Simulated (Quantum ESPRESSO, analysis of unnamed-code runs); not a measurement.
## C (Fd-3m):N3V, the line between charges 0/−1 (Quantum ESPRESSO)

How strongly does a change of charge (0/−1) at N3V couple to the lattice of C (Fd-3m)? Model: a cell of 64 host atoms with 1 site emptied and 3 N put on sites of the host.

Main program and level: Quantum ESPRESSO 7.5; Quantum ESPRESSO plane-wave DFT, PBE, GBRV 1.5 PBE potentials; two charge states of a defect supercell and the line between their minima.

Most raw output is cut from this account.

## (1) The starting structure

The cell holds 63 atoms: 60 C and 3 N. Its edges and angles: a = 7.142 Å, b = 7.142 Å, c = 7.142 Å, α = 90.0°, β = 90.0°, γ = 90.0°. It derives from C. Nearest the centre at fractional (0.500, 0.500, 0.500): C60 at 1.54 Å, N16 at 1.55 Å, N23 at 1.56 Å, N38 at 1.56 Å, C59 at 2.50 Å, C57 at 2.52 Å, C12 at 2.52 Å, C27 at 2.52 Å.

The host's cell was relaxed beforehand at this level; the supercell's shortest repeat is 7.1 Å, and it is sampled at the zone centre.

## (2) Relaxation at charge 0

Each charge is relaxed from slightly displaced atoms, without symmetry and at a held total moment; a net charge is offset by a uniform background.

Input file pw.in:

```
&CONTROL
  calculation = 'relax'
  prefix = 'pwscf'
  outdir = './tmp'
  pseudo_dir = './pseudo'
  tprnfor = .true.
  disk_io = 'low'
  nstep = 90
  forc_conv_thr = 0.00047
  etot_conv_thr = 0.0001
/
&SYSTEM
  ibrav = 0
  nat = 63
  ntyp = 2
  ecutwfc = 45
  ecutrho = 360
  nbnd = 136
  occupations = 'smearing'
  smearing = 'fd'
  degauss = 0.00073499
  nspin = 2
  starting_magnetization(1) = 0.125
  starting_magnetization(2) = 0.1
  tot_magnetization = 1
  nosym = .true.
/
&ELECTRONS
  conv_thr = 6d-08
  electron_maxstep = 100
  mixing_beta = 0.3
/
&IONS
  ion_dynamics = 'bfgs'
/
ATOMIC_SPECIES
C     12.0110 c_pbe_v1.2.uspp.F.UPF
N     14.0070 n_pbe_v1.2.uspp.F.UPF
CELL_PARAMETERS angstrom
   7.1418918431    0.0000000000    0.0000000000
   0.0000000000    7.1418918431    0.0000000000
   0.0000000000    0.0000000000    7.1418918431
ATOMIC_POSITIONS crystal
C      0.0000025837    0.0006274504   -0.0005757673
C     -0.0018704956    0.2490450623    0.2479172608
C      0.2501263186    0.0028148324    0.2489662266
C      0.2486968266    0.2510288073    0.0007495640
C      0.1252213998    0.1230457530    0.1249385629
C      0.1264603341    0.3721767679    0.3740388770
C      0.3710068926    0.1222916047    0.3711318337
C      0.3745062419    0.3723380026    0.1255697321
[... 51 atom lines left out ...]
C      0.6239349362    0.6256126115    0.6249290305
C      0.6240734699    0.8739331378    0.8763233523
C      0.8743659923    0.6246819254    0.8750466716
C      0.8774710014    0.8764292662    0.6258035692
K_POINTS gamma
```

Launch:

```bash
OMP_NUM_THREADS=1 mpirun -n 4 pw.x -in pw.in > pw.out
```

Wall time 2.2 min (4 MPI ranks of Arm Neoverse V2, shared host); peak memory 0.8 GiB.

Relaxation path:

| step | energy less that of the first step (eV) |
| --- | --- |
| 0 | 0.0000 |
| 1 | -1.4906 |
| 2 | -1.8278 |
| 3 | -1.9077 |
| 4 | -1.9196 |
| 5 | -1.9222 |
| 6 | -1.9228 |
| 7 | -1.9229 |

The atoms that moved most (Å):

| atom | dx | dy | dz | length |
| --- | --- | --- | --- | --- |
| C60 | 0.095 | 0.087 | 0.092 | 0.158 |
| N16 | -0.053 | -0.085 | 0.083 | 0.130 |
| N23 | -0.090 | 0.068 | -0.054 | 0.125 |
| N38 | 0.073 | -0.058 | -0.072 | 0.118 |
| C7 | 0.044 | 0.042 | 0.047 | 0.076 |
| C34 | 0.066 | 0.017 | 0.026 | 0.073 |
| C27 | 0.004 | -0.062 | 0.002 | 0.062 |
| C45 | -0.025 | 0.041 | -0.038 | 0.061 |

Levels next to the filling edge at the end (bands from 1, the run's own zero):

| spin | band | energy (eV) | filled by count |
| --- | --- | --- | --- |
| up | 124 | 11.940 | yes |
| up | 125 | 12.256 | yes |
| up | 126 | 13.418 | yes |
| up | 127 | 13.418 | yes |
| up | 128 | 14.095 | yes |
| up | 129 | 17.157 | no |
| up | 130 | 17.290 | no |
| up | 131 | 17.290 | no |
| up | 132 | 17.490 | no |
| up | 133 | 17.491 | no |
| down | 123 | 11.975 | yes |
| down | 124 | 11.975 | yes |
| down | 125 | 12.488 | yes |
| down | 126 | 13.456 | yes |
| down | 127 | 13.457 | yes |
| down | 128 | 15.562 | no |
| down | 129 | 17.194 | no |
| down | 130 | 17.297 | no |
| down | 131 | 17.298 | no |
| down | 132 | 17.499 | no |

First to last step the energy falls by 1.923 eV; the largest move, 0.16 Å, is that of C60.

## (3) Relaxation at charge −1

The state with one electron more starts from the ideal cell with other random displacements.

Input file pw.in:

```
&CONTROL
  calculation = 'relax'
  prefix = 'pwscf'
  outdir = './tmp'
  pseudo_dir = './pseudo'
  tprnfor = .true.
  disk_io = 'low'
  nstep = 90
  forc_conv_thr = 0.00047
  etot_conv_thr = 0.0001
/
&SYSTEM
  ibrav = 0
  nat = 63
  ntyp = 2
  ecutwfc = 45
  ecutrho = 360
  nbnd = 136
  occupations = 'smearing'
  smearing = 'fd'
  degauss = 0.00073499
  tot_charge = -1
  nosym = .true.
/
&ELECTRONS
  conv_thr = 6d-08
  electron_maxstep = 100
  mixing_beta = 0.5
/
&IONS
  ion_dynamics = 'bfgs'
/
ATOMIC_SPECIES
C     12.0110 c_pbe_v1.2.uspp.F.UPF
N     14.0070 n_pbe_v1.2.uspp.F.UPF
CELL_PARAMETERS angstrom
   7.1418918431    0.0000000000    0.0000000000
   0.0000000000    7.1418918431    0.0000000000
   0.0000000000    0.0000000000    7.1418918431
ATOMIC_POSITIONS crystal
C     -0.0011836599   -0.0029025266    0.0019942824
C      0.0020298133    0.2497044724    0.2511381099
[... 13 atom lines left out ...]
N      0.3792534129    0.3720747477    0.6268648470
[... 6 atom lines left out ...]
N      0.3730242633    0.6273746087    0.3753310606
[... 14 atom lines left out ...]
N      0.6281752711    0.3761671023    0.3748772171
[... 5 atom lines left out ...]
C      0.7482055269    0.2518578796    0.4983815241
[... 5 atom lines left out ...]
C      0.5026876645    0.7480982916    0.2522711578
[... 9 atom lines left out ...]
C      0.6209114228    0.6220406285    0.6267949850
[... 2 atom lines left out ...]
C      0.8797418749    0.8754556156    0.6233632254
K_POINTS gamma
```

Run time: 75 s. Hardware: 4 MPI ranks; peak memory 0.68 GiB; 5 min of CPU time.

Step by step:

| step | energy less that of the first step (eV) |
| --- | --- |
| 0 | 0.0000 |
| 1 | -1.7324 |
| 2 | -2.1150 |
| 3 | -2.1957 |
| 4 | -2.2077 |
| 5 | -2.2099 |
| 6 | -2.2105 |
| 7 | -2.2107 |
| 8 | -2.2108 |

The atoms that moved most (Å):

| atom | dx | dy | dz | length |
| --- | --- | --- | --- | --- |
| C60 | 0.109 | 0.099 | 0.067 | 0.161 |
| N16 | -0.115 | -0.067 | 0.071 | 0.151 |
| N38 | 0.063 | -0.096 | -0.085 | 0.142 |
| N23 | -0.071 | 0.066 | -0.088 | 0.130 |
| C28 | 0.010 | 0.009 | -0.064 | 0.066 |
| C34 | 0.050 | 0.014 | 0.038 | 0.064 |
| C50 | -0.057 | 0.003 | -0.007 | 0.057 |
| C7 | 0.045 | 0.008 | 0.034 | 0.056 |

Levels next to the filling edge at the end (bands from 1, the run's own zero):

| spin | band | energy (eV) | filled by count |
| --- | --- | --- | --- |
| both | 124 | 12.011 | yes |
| both | 125 | 12.424 | yes |
| both | 126 | 13.483 | yes |
| both | 127 | 13.484 | yes |
| both | 128 | 15.621 | yes |
| both | 129 | 17.134 | no |
| both | 130 | 17.187 | no |
| both | 131 | 17.187 | no |
| both | 132 | 17.431 | no |
| both | 133 | 17.431 | no |

First to last step the energy falls by 2.211 eV; the largest move, 0.16 Å, is that of C60.

## (4) Single points along the line

The straight line between the two minima reduces the change of structure to one coordinate; points past both ends test how harmonic the wells are.

R(λ) = R₀ + λ (R₁ − R₀), centre of mass held: λ = 0 is the minimum of charge −1, λ = 1 that of charge 0. One of the runs, charge 0 at λ = 0:

Input file pw.in:

```
&CONTROL
  calculation = 'scf'
  prefix = 'pwscf'
  outdir = './tmp'
  pseudo_dir = './pseudo'
  tprnfor = .true.
  disk_io = 'low'
/
&SYSTEM
  ibrav = 0
  nat = 63
  ntyp = 2
  ecutwfc = 45
  ecutrho = 360
  nbnd = 136
  occupations = 'smearing'
  smearing = 'fd'
  degauss = 0.00073499
  nspin = 2
  starting_magnetization(1) = 0.125
  starting_magnetization(2) = 0.1
  tot_magnetization = 1
  nosym = .true.
/
&ELECTRONS
  conv_thr = 6d-08
  electron_maxstep = 100
  mixing_beta = 0.3
  startingpot = 'file'
  startingwfc = 'file'
/
ATOMIC_SPECIES
C     12.0110 c_pbe_v1.2.uspp.F.UPF
N     14.0070 n_pbe_v1.2.uspp.F.UPF
CELL_PARAMETERS angstrom
   7.1418918431    0.0000000000    0.0000000000
   0.0000000000    7.1418918431    0.0000000000
   0.0000000000    0.0000000000    7.1418918431
ATOMIC_POSITIONS crystal
C     -0.0001569430   -0.0005484303   -0.0002792239
C      0.0019029405    0.2501719422    0.2504378636
[... 13 atom lines left out ...]
N      0.3631336525    0.3627215100    0.6368361122
[... 6 atom lines left out ...]
N      0.3631397882    0.6365733249    0.3630481966
[... 14 atom lines left out ...]
N      0.6369576536    0.3627813463    0.3630122073
[... 18 atom lines left out ...]
C      0.5045469262    0.7475550107    0.7478430067
[... 1 atom line left out ...]
C      0.7479365699    0.7475535152    0.5044478939
C      0.6362065174    0.6358329470    0.6361136255
[... 2 atom lines left out ...]
C      0.8768765206    0.8764931741    0.6239706692
K_POINTS gamma
```

Run time: 19 s. Hardware: 4 MPI ranks; peak memory 0.63 GiB; 76 s of CPU time.

Energies over each state's relaxed minimum (eV):

| λ | Q (amu½ Å) | charge 0 | charge −1 |
| --- | --- | --- | --- |
| -0.4 | -0.108 | 0.1815 | 0.0145 |
| 0 | 0.000 | 0.0923 | 0.0000 |
| 0.5 | 0.135 | 0.0230 | 0.0224 |
| 1 | 0.269 | 0.0000 | 0.0886 |
| 1.4 | 0.377 | 0.0145 | 0.1725 |

The 8 points took 1.9 min together.

## (5) Configuration-coordinate diagram

Each curve is fitted by a parabola E = ½ Ω² Q² through its minimum; S = relaxation energy / ħΩ.

ΔQ = 0.269 amu½ Å, ΔR = 0.077 Å, modal mass 12.4 amu.

| state | ħΩ (meV) | relaxation energy (eV) | S | largest miss (meV) |
| --- | --- | --- | --- | --- |
| charge 0 | 103.3 | 0.092 | 0.89 | 0.3 |
| charge −1 | 100.8 | 0.089 | 0.88 | 0.5 |

## (6) What came out

```json
{
 "ΔQ": "0.27 amu½ Å",
 "relaxation energy of charge 0": "0.09 eV",
 "relaxation energy of charge minus 1": "0.09 eV",
 "Huang–Rhys factor of charge minus 1": "0.9"
}
```

**Reading.** The change of charge moves the atoms by ΔQ = 0.27 amu½ Å, and the cell's lattice takes up 0.09 eV (charge 0) and 0.09 eV (charge −1). From the minimum of charge −1 to that of charge 0 the largest moves are 0.02 to 0.03 Å, by 4 C atoms, 1.7 to 2.5 Å from the defect's centre. These are differences at fixed charge from uncorrected cell energies; ions beyond the cell can't answer, so in an ionic host they are too small. No level is placed here, since that needs the host's edges and a correction. The runs told in this session's steps took 5.3 min of wall time together, on 4 MPI ranks. Limits: one start from small random displacements, which can miss a deeper distorted minimum; one cell of 63 atoms at the zone centre, images 7.1 Å apart; that one point can miss the host's band edges, so a level near an edge may be bound by the sampling alone; PBE makes the gap too small and tends to spread out bound carriers.

[Logs are printed without paths, hosts, clocks, repeated set-up lines and the standing remarks that a program may print on its own settings, such as how far it seeks lower states.]

[Hosts, paths, dates, database ids (printed as entryN), source tags and the programs' standing remarks are cut or masked in the printed files.]
